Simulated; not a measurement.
Entries from a set of simulations; values are calculated unless marked as measured.

### Simulated STM of Au(111)-c(4x2)-As, fcc site

The cell holds 17 atoms: 16 Au and 1 As. Its edges and angles: a = 5.770 Å, b = 4.997 Å, c = 26.064 Å, α = 90.0°, β = 90.0°, γ = 90.0°. Vacuum lies along c.

```
method                                                                 : plane-wave DFT, LDA, built-in PAW; Tersoff-Hamann images (and 1 further level or step)
program                                                                : unnamed code
settings of one run                                                    : cutoff 420 eV, 10×12×1 k-mesh, Fermi-Dirac occupations, smearing width 0.05 eV, surface Au(111)-c(4x2)-As, fcc site, biases (-0.05, -0.4, -1.2, 0.05, 0.4, 1.2) V, heights (3, 4.5) Å, PAW set soft 2
cost                                                                   : 4 runs, 9.7 min in all on 4 threads of Arm Neoverse V2, shared host (the runs of this entry)
notes                                                                  : The program’s warnings: xc potential rough in thin density. Windows of 0.1 eV or less hold few states of the mesh, so their images are sensitive to sampling. The in-plane cell was held at the value typed in, not relaxed. Spin-orbit coupling is left out, which matters for the bands of elements this heavy.
work function                                                          : 5.15 eV
filled states, sample bias -0.05 V, setpoint the mean density at 4.5 Å : corrugation 1.2 Å, highest over As
filled states, sample bias -0.4 V, setpoint the mean density at 3 Å    : corrugation 1.7 Å, highest over As
filled states, sample bias -0.4 V, setpoint the mean density at 4.5 Å  : corrugation 0.99 Å, highest over As
filled states, sample bias -1.2 V, setpoint the mean density at 3 Å    : corrugation 1.6 Å, highest over As
filled states, sample bias -1.2 V, setpoint the mean density at 4.5 Å  : corrugation 1.0 Å, highest over As
empty states, sample bias +0.05 V, setpoint the mean density at 3 Å    : corrugation 1.2 Å, highest over As
empty states, sample bias +0.05 V, setpoint the mean density at 4.5 Å  : corrugation 0.69 Å, highest over As
empty states, sample bias +0.4 V, setpoint the mean density at 3 Å     : corrugation 1.7 Å, highest over As
empty states, sample bias +0.4 V, setpoint the mean density at 4.5 Å   : corrugation 0.98 Å, highest over As
empty states, sample bias +1.2 V, setpoint the mean density at 3 Å     : corrugation 1.5 Å, highest over As
empty states, sample bias +1.2 V, setpoint the mean density at 4.5 Å   : corrugation 0.92 Å, highest over As
```

The bright spots lie over As in the filled states and over As in the empty states, with corrugations from 0.69 to 1.7 Å. Between 3 and 5 Å the density falls as exp(−2κz) with κ from 1.19 to 1.37 Å⁻¹, so the current drops by a factor of 11 to 16 per ångström.

[Logs are printed without paths, hosts, clocks, repeated set-up lines and the standing remarks that a program may print on its own settings, such as how far it seeks lower states.]

[Hosts, paths, dates, database ids (printed as entryN), source tags and the programs' standing remarks are cut or masked in the printed files.]
